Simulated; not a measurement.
## The TiGe2N4 monolayer under a gate

How does the TiGe2N4 monolayer take up charge from its gate?

Program: an electronic-structure code. Level of theory: plane-wave DFT, PBE-D3(BJ), built-in PAW. Results are calculated unless marked as measured.

**1. The structure**

The cell holds 7 atoms: 4 N, 2 Ge and 1 Ti. Cell: a = 3.020 Å, b = 3.020 Å, c = 45.602 Å, α = 90.0°, β = 90.0°, γ = 120.0°. Vacuum lies along c.

Coordinates:

```xyz
7
Lattice="3.0200 0.0000 0.0000 -1.5100 2.6154 0.0000 0.0000 0.0000 45.6024" Properties=species:S:1:pos:R:3
N     0.0000    0.0000   19.1500
Ge    0.0000    1.7436   19.7378
N     0.0000    1.7436   21.5778
Ti    0.0000    0.0000   22.8012
N     0.0000    1.7436   24.0246
Ge    0.0000    1.7436   25.8646
N     0.0000    0.0000   26.4524
```

**2. Relaxation**

The starting cell is a guess, so the in-plane lattice and the atoms are relaxed first, with the slab cut off from its images along the normal.

File input.yaml:

```yaml
crystal:
  lattice:
    - [3.02, 0.0, 0.0]
    - [-1.51, 2.6153967194, 0.0]
    - [0.0, 0.0, 45.6023765639]
  atoms:
    - { symbol: "N", position: [0.0, 0.0, 0.4199342544] }
    - { symbol: Ge, position: [0.3333333333, 0.6666666667, 0.4328231468] }
    - { symbol: "N", position: [0.3333333333, 0.6666666667, 0.4731719211] }
    - { symbol: Ti, position: [0.0, 0.0, 0.5] }
    - { symbol: "N", position: [0.3333333333, 0.6666666667, 0.5268280789] }
    - { symbol: Ge, position: [0.3333333333, 0.6666666667, 0.5671768532] }
    - { symbol: "N", position: [0.0, 0.0, 0.5800657456] }
  periodic: [true, true, false]
kpoints:
  mp_grid: { grid: [12, 12, 1] }
hamiltonian:
  xc: pbe
  dispersion: d3bj
scf:
  occupations: { method: fermi_dirac, width: 0.05 }
  convergence: { dr2_threshold: 1.0e-09 }
relax:
  f_tol: 0.004
  max_steps: 90
  cell: {}
output:
  write_potential: true
  write_density: true
  volumetric_format: npy
```

Run with:

```sh
$ dft run input.yaml --threads 4 --pin off --max-ram 16384MiB --backend cpu --events-out ev --progress --plain --runs-dir out
```

Numbers of over 12 decimals in the logs are rounded to 6 here.

The program printed:

```text
Warning: relax.cell: scf.convergence.dr2_threshold = 1e-9 eV is looser than the 2.33822619111e-10 eV advised for a relaxation that steers and ends on the stress (1e-10 eV for each atom of the cell: 7, times the square of relax.cell.stress_2d_tol = 0.05 N/m over 17.3 Å (the atoms' height at the walk's start and 5 Å past either face), 2.890e-2 GPa, over a crystal's default 0.05). What an SCF threshold leaves in a stress goes as its square root, and in the free energy as the threshold itself, and one threshold admits the most on a small cell: [figures from the program's tests cut] Set scf.convergence.dr2_threshold to 2.33822619111e-10 eV or tighter. [rest of the remark cut]
Engine: dft, aarch64-unknown-linux-gnu
Pseudopotentials: kind: paw
Pseudopotential: N, paw, valence charge 5, recommended cutoff 420 eV (normal), N.paw
Pseudopotential: Ge, paw, valence charge 14, recommended cutoff 420 eV (normal), Ge.paw
Pseudopotential: Ti, paw, valence charge 12, recommended cutoff 420 eV (normal), Ti.paw
Functional definition: PBE
  parameter kappa = 0.804
  parameter beta = 0.066725
  exchange = pbe_x(kappa = kappa, mu = beta*pi^2/3)
  correlation = pbe_c(beta = beta)
Crystal: 7 atoms, lattice volume = 360.190 Å³
Basis set: ecut = 420 eV, 6909 PW (Γ), exchange–correlation on 48×48×640 points (8 copies of the dense FFT grid, shifted against one another)
Bands: 37, of which v1, the nominal top of the filled ones, is band 30 counted from 1 (29 counted from 0)
Symmetry: 12 space group operations
Space group: P-6m2 (ITA 187), of the structure as read, at distance tolerance 7.1e-5 Å
k-points: 19 of 144 (time reversal used)
Non-local potential: N, projectors of the file, l = 0: 2, l = 1: 2, l = 2: 1
Non-local potential: Ge, projectors of the file, l = 0: 2, l = 1: 2, l = 2: 3, l = 3: 1
Non-local potential: Ti, projectors of the file, l = 0: 3, l = 1: 2, l = 2: 3, l = 3: 1
PAW form: soft (Blöchl's): semilocal exchange-correlation on the pseudo side does not see the compensation charge
PAW one-centre angular grid: N, 110 points (default); XC on 64 Gauss nodes
PAW one-centre angular grid: Ge, 590 points (default); XC on 64 Gauss nodes
PAW one-centre angular grid: Ti, 590 points (default); XC on 64 Gauss nodes
Initial density: superposition of atomic densities (neutral atoms: chi_scale 0, normalization atom), corrected by the library's trained network
Initial wavefunctions: pseudopotential atomic-orbital guess
Functional: x = pbe(κ = 0.804, μ = 0.219515), c = pbe(β = 0.066725)
SCF iter   1: F=—  HF=-12629.600515 eV  |F-HF|=—  |Δ(HF+E_count)|=         —  Δρ=2.39e-3  dr2=5.10e-2  ethr=1.77e-3  ⟨swp⟩=10.8  Hψ=4202  notcnv=0  defer=18
preconditioner: auto → Resta (q_TF=auto, 2.024 Å⁻¹)  ε∞=1.7  [insulator: Δε(μ)=1.449 eV  Ē_g=17.215 eV  σ=0.050 eV  W_gap=1.00  n_scr=28 (ndim 8)  ℏωp=14.1 eV  f_vac=0.767  D(μ)=0.00/eV (n_scr^D=0)  ε∞_Penn≈1.7  vacuum switching on, ρ_ref=2.1e-2 e/Å³]
SCF iter   2: F=—  HF=-12629.605148 eV  |F-HF|=—  |Δ(HF+E_count)|=   4.63e-3  Δρ=3.76e-3  dr2=9.80e-2  ethr=8.50e-5  ⟨swp⟩=3.8  Hψ=1767  notcnv=0  defer=35
SCF iter   3: F=—  HF=-12629.595276 eV  |F-HF|=—  |Δ(HF+E_count)|=   9.87e-3  Δρ=1.38e-3  dr2=1.10e-2  ethr=8.50e-5  ⟨swp⟩=2.9  Hψ=1106  notcnv=0  defer=35
SCF iter   4: F=—  HF=-12629.595938 eV  |F-HF|=—  |Δ(HF+E_count)|=   6.62e-4  Δρ=5.97e-4  dr2=2.05e-3  ethr=1.84e-5  ⟨swp⟩=2.9  Hψ=1149  notcnv=0  defer=35
SCF iter   5: F=—  HF=-12629.595818 eV  |F-HF|=—  |Δ(HF+E_count)|=   1.20e-4  Δρ=1.50e-4  dr2=4.56e-5  ethr=3.42e-6  ⟨swp⟩=3.2  Hψ=1168  notcnv=0  defer=35
SCF iter   6: F=—  HF=-12629.595798 eV  |F-HF|=—  |Δ(HF+E_count)|=   2.01e-5  Δρ=5.82e-5  dr2=5.78e-6  ethr=7.60e-8  ⟨swp⟩=3.2  Hψ=1503  notcnv=0  defer=35
SCF iter   7: F=—  HF=-12629.595804 eV  |F-HF|=—  |Δ(HF+E_count)|=   5.92e-6  Δρ=9.65e-6  dr2=2.53e-7  ethr=9.64e-9  ⟨swp⟩=3.0  Hψ=1421  notcnv=0  defer=35
SCF iter   8: F=—  HF=-12629.595859 eV  |F-HF|=—  |Δ(HF+E_count)|=   5.54e-5  Δρ=3.86e-6  dr2=4.41e-8  ethr=4.21e-10  ⟨swp⟩=3.4  Hψ=1591  notcnv=0  defer=35
SCF iter   9: F=—  HF=-12629.595859 eV  |F-HF|=—  |Δ(HF+E_count)|=   1.17e-7  Δρ=1.05e-6  dr2=2.80e-9  ethr=7.36e-11  ⟨swp⟩=3.7  Hψ=1481  notcnv=0  defer=35
SCF iter  10: F=-12629.595859 eV  HF=-12629.595859 eV  |F-HF|=1.31e-10  |Δ(HF+E_count)|=   2.23e-8  Δρ=3.25e-7  dr2=2.20e-10  ethr=1.67e-12  ⟨swp⟩=11.8  Hψ=5368  notcnv=0
SCF 1 converged in 10 iterations: F = -12629.595859 eV  dr2 = 2.20e-10
  greatest PAW one-centre occupation: 0.999 electrons in one spin orbital (limit 2), on the Ti atom at site 3 (counted from 0), in its partial waves of l = 0
relax step   1: F+E_penalty+E_count = -12629.59585937 eV  Δ(F+E_penalty+E_count) = +0.000e0 eV  max|allowed force component| = 2.146e0 eV/Å  Δτ_max = 0.0000 Å  P = +3.212 N/m  Ω = 360.190 Å³  fix = [c, alpha, beta]  reactions: c +0.000 N/m  (10 SCF iters, accepted)
Crystal: 7 atoms, lattice volume = 366.973 Å³
Basis set: ecut = 420 eV, 7101 PW (Γ), exchange–correlation on 48×48×640 points (8 copies of the dense FFT grid, shifted against one another)
Initial density: handed on by an earlier stage of this run
Initial wavefunctions: those handed on with the density
iter 1 solved again at ethr=5.66e-4 eV; its pass at ethr=3.10e-3 eV (dr2=3.40e-1 eV) is discarded
SCF iter   1: F=—  HF=-12629.785830 eV  |F-HF|=—  |Δ(HF+E_count)|=         —  Δρ=1.01e-2  dr2=3.36e-1  ethr=5.66e-4  ⟨swp⟩=2.5  Hψ=4781  notcnv=0
preconditioner: auto → Resta (q_TF=auto, 2.017 Å⁻¹)  ε∞=1.7  [insulator: Δε(μ)=1.083 eV  Ē_g=17.090 eV  σ=0.050 eV  W_gap=1.00  n_scr=28 (ndim 8)  ℏωp=14.0 eV  f_vac=0.775  D(μ)=0.00/eV (n_scr^D=0)  ε∞_Penn≈1.7  vacuum switching on, ρ_ref=2.1e-2 e/Å³]
SCF iter   2: F=—  HF=-12629.765819 eV  |F-HF|=—  |Δ(HF+E_count)|=   2.00e-2  Δρ=7.43e-3  dr2=3.24e-1  ethr=5.60e-4  ⟨swp⟩=4.5  Hψ=1390  notcnv=0
SCF iter   3: F=—  HF=-12629.721788 eV  |F-HF|=—  |Δ(HF+E_count)|=   4.40e-2  Δρ=4.16e-3  dr2=5.13e-2  ethr=5.40e-4  ⟨swp⟩=3.6  Hψ=1184  notcnv=0  defer=32
SCF iter   4: F=—  HF=-12629.717548 eV  |F-HF|=—  |Δ(HF+E_count)|=   4.24e-3  Δρ=1.68e-3  dr2=8.67e-3  ethr=8.55e-5  ⟨swp⟩=2.4  Hψ=1108  notcnv=0  defer=32
SCF iter   5: F=—  HF=-12629.717324 eV  |F-HF|=—  |Δ(HF+E_count)|=   2.24e-4  Δρ=3.42e-4  dr2=5.24e-4  ethr=1.45e-5  ⟨swp⟩=2.7  Hψ=1299  notcnv=0  defer=32
SCF iter   6: F=—  HF=-12629.717323 eV  |F-HF|=—  |Δ(HF+E_count)|=   1.53e-6  Δρ=1.97e-4  dr2=1.45e-4  ethr=8.73e-7  ⟨swp⟩=3.1  Hψ=1161  notcnv=0  defer=32
SCF iter   7: F=—  HF=-12629.717303 eV  |F-HF|=—  |Δ(HF+E_count)|=   2.00e-5  Δρ=4.82e-5  dr2=6.66e-6  ethr=2.41e-7  ⟨swp⟩=2.9  Hψ=1144  notcnv=0  defer=32
[...]
SCF 3 converged in 10 iterations: F = -12629.763722 eV  dr2 = 3.60e-10
relax step   3: F+E_penalty+E_count = -12629.76372164 eV  Δ(F+E_penalty+E_count) = -4.630e-2 eV  max|allowed force component| = 1.467e-1 eV/Å  Δτ_max = 0.0713 Å  P = +0.544 N/m  Ω = 363.860 Å³  energy of the carried Pulay correction = -2.359e-3 eV  fix = [c, alpha, beta]  reactions: c +0.000 N/m  (10 SCF iters, accepted)
[...]
relax step   4: F+E_penalty+E_count = -12629.76573251 eV  Δ(F+E_penalty+E_count) = -2.011e-3 eV  max|allowed force component| = 2.922e-2 eV/Å  Δτ_max = 0.0124 Å  P = +0.286 N/m  Ω = 363.893 Å³  energy of the carried Pulay correction = -2.380e-3 eV  fix = [c, alpha, beta]  reactions: c +0.000 N/m  (10 SCF iters, accepted)
[...]
relax step   5: F+E_penalty+E_count = -12629.76571114 eV  Δ(F+E_penalty+E_count) = +2.137e-5 eV  max|allowed force component| = 1.156e-2 eV/Å  Δτ_max = 0.0023 Å  P = +0.023 N/m  Ω = 364.129 Å³  energy of the carried Pulay correction = -2.531e-3 eV  fix = [c, alpha, beta]  reactions: c +0.000 N/m  (8 SCF iters, accepted)
[...]
relax step   6: F+E_penalty+E_count = -12629.76568130 eV  Δ(F+E_penalty+E_count) = +2.984e-5 eV  max|allowed force component| = 3.775e-4 eV/Å  Δτ_max = 0.0004 Å  P = -0.004 N/m  Ω = 364.185 Å³  energy of the carried Pulay correction = -2.567e-3 eV  fix = [c, alpha, beta]  reactions: c -0.000 N/m  (7 SCF iters, accepted)
[...]
relax step   7: F+E_penalty+E_count = -12629.76845619 eV  Δ(F+E_penalty+E_count) = -2.775e-3 eV  max|allowed force component| = 5.165e-4 eV/Å  Δτ_max = 0.0000 Å  P = +0.066 N/m  Ω = 364.185 Å³  fix = [c, alpha, beta]  reactions: c +0.000 N/m  stress off target by 6.58e-2 N/m on what of the cell is left free  SCF on the basis re-selected at this cell (its energy is not comparable with the rows above)  (7 SCF iters)
[...]
relax step   8: F+E_penalty+E_count = -12629.76840399 eV  Δ(F+E_penalty+E_count) = +5.220e-5 eV  max|allowed force component| = 6.805e-5 eV/Å  Δτ_max = 0.0001 Å  P = +0.001 N/m  Ω = 364.271 Å³  energy of the carried Pulay correction = -5.610e-5 eV  fix = [c, alpha, beta]  reactions: c +0.000 N/m  (6 SCF iters, accepted)
iter 1 solved again at ethr=5.47e-7 eV; its pass at ethr=3.10e-3 eV (dr2=3.28e-4 eV) is discarded
SCF iter   1: F=—  HF=-12629.768477 eV  |F-HF|=—  |Δ(HF+E_count)|=         —  Δρ=2.76e-6  dr2=2.35e-8  ethr=5.47e-7  ⟨swp⟩=5.3  Hψ=6848  notcnv=0
eigensolver tolerance schedule: the retry pair's looser diagonalisation over-reported the residual by 13946.53 of it (diagonalisation noise at an unbounded share of the residual, at the tolerance the schedule requests for it); recorded, not acted on — ethr = c·dr2/N_el stays at c = 1.0e-1
SCF iter   2: F=—  HF=-12629.768453 eV  |F-HF|=—  |Δ(HF+E_count)|=   2.42e-5  Δρ=3.06e-6  dr2=3.88e-8  ethr=3.92e-11  ⟨swp⟩=6.4  Hψ=2952  notcnv=0
SCF iter   3: F=—  HF=-12629.768453 eV  |F-HF|=—  |Δ(HF+E_count)|=   8.05e-9  Δρ=1.05e-6  dr2=5.66e-9  ethr=3.92e-11  ⟨swp⟩=3.0  Hψ=1270  notcnv=0
SCF iter   4: F=—  HF=-12629.768453 eV  |F-HF|=—  |Δ(HF+E_count)|=  8.19e-10  Δρ=9.43e-7  dr2=3.22e-9  ethr=9.43e-12  ⟨swp⟩=2.2  Hψ=1044  notcnv=0
SCF iter   5: F=-12629.768453 eV  HF=-12629.768453 eV  |F-HF|=3.58e-10  |Δ(HF+E_count)|=  6.26e-10  Δρ=4.55e-7  dr2=6.36e-10  ethr=1.67e-12  ⟨swp⟩=14.4  Hψ=6336  notcnv=0
SCF 9 converged in 5 iterations: F = -12629.768453 eV  dr2 = 6.36e-10
relax step   9: F+E_penalty+E_count = -12629.76845258 eV  Δ(F+E_penalty+E_count) = -4.860e-5 eV  max|allowed force component| = 6.276e-5 eV/Å  Δτ_max = 0.0000 Å  P = +0.001 N/m  Ω = 364.271 Å³  fix = [c, alpha, beta]  reactions: c +0.000 N/m  stress off target by 1.31e-3 N/m on what of the cell is left free  SCF on the basis re-selected at this cell (its energy is not comparable with the rows above)  (5 SCF iters)
basis re-selected at this cell: Δ(F+E_penalty+E_count) = -4.860e-5 eV, ΔP = +0.001 N/m vs the last step (what re-selecting the basis moved, of the pressure what is left beyond the Pulay correction that the steps carried, after the strain that the cell walked since its last selection, with what the two solves' SCF thresholds leave and, on support functions, any second-order correction that the steps lacked; it is no m [...]
WARN: The output density's exchange-correlation potential varies sharply where the density is thin. Do not read a vacuum level from v_tot or v_xc, or from such a field of the output density. On a cell that repeats whose density bears no net charge and no dipole along the vacuum's axis use v_es (v_loc + v_h of the components); under efield.dipole_correction with no amplitude use v_es + v_field, which holds any externa [...]
SCF converged after 5 iterations
Free energy (F): -12629.768453 eV
Harris-Foulkes:  -12629.768453 eV  (|F-HF|=3.58e-10)
Internal energy: -12629.768452 eV  (E = F + TS)
E sigma→0 (E₀):  -12629.768452 eV
Entropy (-TS):   -0.000001 eV (-0.000 meV/atom)
Fermi energy:    -6.254381 eV
--- Per-component energies (eV) ---
  E_band       = -1396.151508
  E_kinetic    = 1019.206296
  E_local      = -347692.949451  (includes V_loc(G=0)·N_el)
  E_nonlocal   = 1034.159923
  E_hartree    = 172842.453411
  E_xc         = -489.541195
  E_vxc        = -557.888913  (∫ρ·V_xc dr)
  E_paw        = -5602.616666  (= ΣΔE_a)
  E_vpaw       = -883.584574  (= ΣTr[D̂ρ^β])
  E_aug_tail   = 0.000873  (compensation charges beyond the density's cutoff)
  E_ewald      = 166261.161936
  E_disp       = -1.643579  (pairwise vdW)
  E_smearing   = -0.000001  (= −TS)
  E_closure    = -0.000000  (closes the sum)
  Σ components = -12629.768453   (vs F -12629.768453, Δ=0.00e0)
--- Forces (eV/Å), atoms counted from 1 ---
  atom   1  N      0.00000000    -0.00000000     0.00006276
  atom   2  Ge    -0.00000000     0.00000000     0.00003752
  atom   3  N     -0.00000000    -0.00000000    -0.00000090
  atom   4  Ti    -0.00000000    -0.00000000    -0.00000000
  atom   5  N      0.00000000    -0.00000000     0.00000090
  atom   6  Ge    -0.00000000     0.00000000    -0.00003752
  atom   7  N      0.00000000    -0.00000000    -0.00006276
  max |Σ_I F_I| component: 1.19e-15 eV/Å
--- 2D stress c σ (N/m, compression-positive) ---
        0.001310       0.000000       0.000000
        0.000000       0.001310      -0.000000
        0.000000      -0.000000       0.000000
  P = ½ c Tr σ = 0.0013 N/m
--- Band table (eV; the first three rows and the last of 19) ---
  k-point 0: bands = [... 26 lower, -8.3988, -7.4546, -7.4546, -7.0585, -5.0019, -3.4825, -3.3256, -2.7871, ... 3 higher]
  k-point 1: bands = [... 26 lower, -8.4673, -7.6347, -7.5607, -6.9037, -4.8007, -3.4228, -3.3248, -2.6513, ... 3 higher]
  k-point 2: bands = [... 26 lower, -8.4400, -7.9477, -7.8289, -6.9261, -4.8998, -3.3453, -3.2359, -2.6688, ... 3 higher]
  k-point 18: bands = [... 26 lower, -9.1614, -8.9026, -7.7159, -7.1586, -5.2197, -4.1065, -2.5340, -2.1173, ... 3 higher]
  the weakly bound empty levels are not read free of the cell's end (no_gap_told)
--- Relaxed structure (7 steps of the walk, 7 accepted, 2 SCFs on fresh bases) ---
  F+E_penalty+E_count = -12629.76845258 eV   max|allowed force component| = 6.276e-5 eV/Å   (the final SCF, on the basis selected at the relaxed cell)
  cell:  # Å, volume = 364.2711 Å³
    - [3.037060, 0.0, 0]
    - [-1.518530, 2.630171, 0]
    - [0, 0, 45.6023765639]
  atoms:
    - { symbol: N, position: [1.0592827993699127e-17, -5.131870481170235e-17, 0.420054] }
    - { symbol: Ge, position: [0.333333, 0.666667, 0.433722] }
    - { symbol: N, position: [0.333333, 0.666667, 0.474869] }
    - { symbol: Ti, position: [1.0573552618555012e-17, -5.135725556199065e-17, 0.5] }
    - { symbol: N, position: [0.333333, 0.666667, 0.525131] }
    - { symbol: Ge, position: [0.333333, 0.666667, 0.566278] }
    - { symbol: N, position: [1.0554277243410856e-17, -5.139580631227889e-17, 0.579946] }
```

Elapsed: 73 s, on 4 threads of Arm Neoverse V1, shared host; peak memory 0.82 GiB.

Step by step:

```tsv
step	energy less that of the first step (eV)	largest force component (eV/Å)	volume (Å³)
1	0.0000	2.1460	360.19
2	-0.1216	0.3439	366.97
3	-0.1679	0.1467	363.86
4	-0.1699	0.0292	363.89
5	-0.1699	0.0116	364.13
6	-0.1698	0.0004	364.18
7*	-0.1726	0.0005	364.18
8	-0.1725	0.0001	364.27
9*	-0.1726	0.0001	364.27
```

Relaxation steps marked * repeat the geometry before them on a plane-wave basis chosen anew for their cell, so energy and pressure can jump there.

The run keeps the 12 symmetry operations that it works with, so distortions that break them were not tested.

```tsv
cell as run	before	after	change
a (Å)	3.020	3.037	+0.6 %
b (Å)	3.020	3.037	+0.6 %
```

The atoms that moved most (Å, along periodic axes as changes of fractional coordinates times the final cell, across vacuum about the mean position):

```tsv
atom	dx	dy	dz	length
N3	0.000	0.000	0.077	0.077
N5	0.000	0.000	-0.077	0.077
Ge2	0.000	0.000	0.041	0.041
Ge6	0.000	0.000	-0.041	0.041
N1	0.000	0.000	0.005	0.005
N7	0.000	0.000	-0.005	0.005
```

Final coordinates:

```xyz
7
Lattice="3.0371 0.0000 0.0000 -1.5185 2.6302 0.0000 0.0000 0.0000 45.6024" Properties=species:S:1:pos:R:3
N     0.0000    0.0000   19.1554
Ge    0.0000    1.7534   19.7788
N     0.0000    1.7534   21.6551
Ti    0.0000    0.0000   22.8012
N     0.0000    1.7534   23.9472
Ge    0.0000    1.7534   25.8236
N     0.0000    0.0000   26.4469
```

The lattice constant a goes from 3.020 to 3.037 Å.

(Continued in part 2 of 4.)

[Logs are printed without paths, hosts, clocks, repeated set-up lines and the standing remarks that a program may print on its own settings, such as how far it seeks lower states.]

[Hosts, paths, dates, database ids (printed as entryN), source tags and the programs' standing remarks are cut or masked in the printed files.]

[Maps of the electrostatic potential energy from the program leave out the sawtooth potential of an applied field or a dipole correction, so their vacuum need not be flat; planar profiles and work functions include it.]
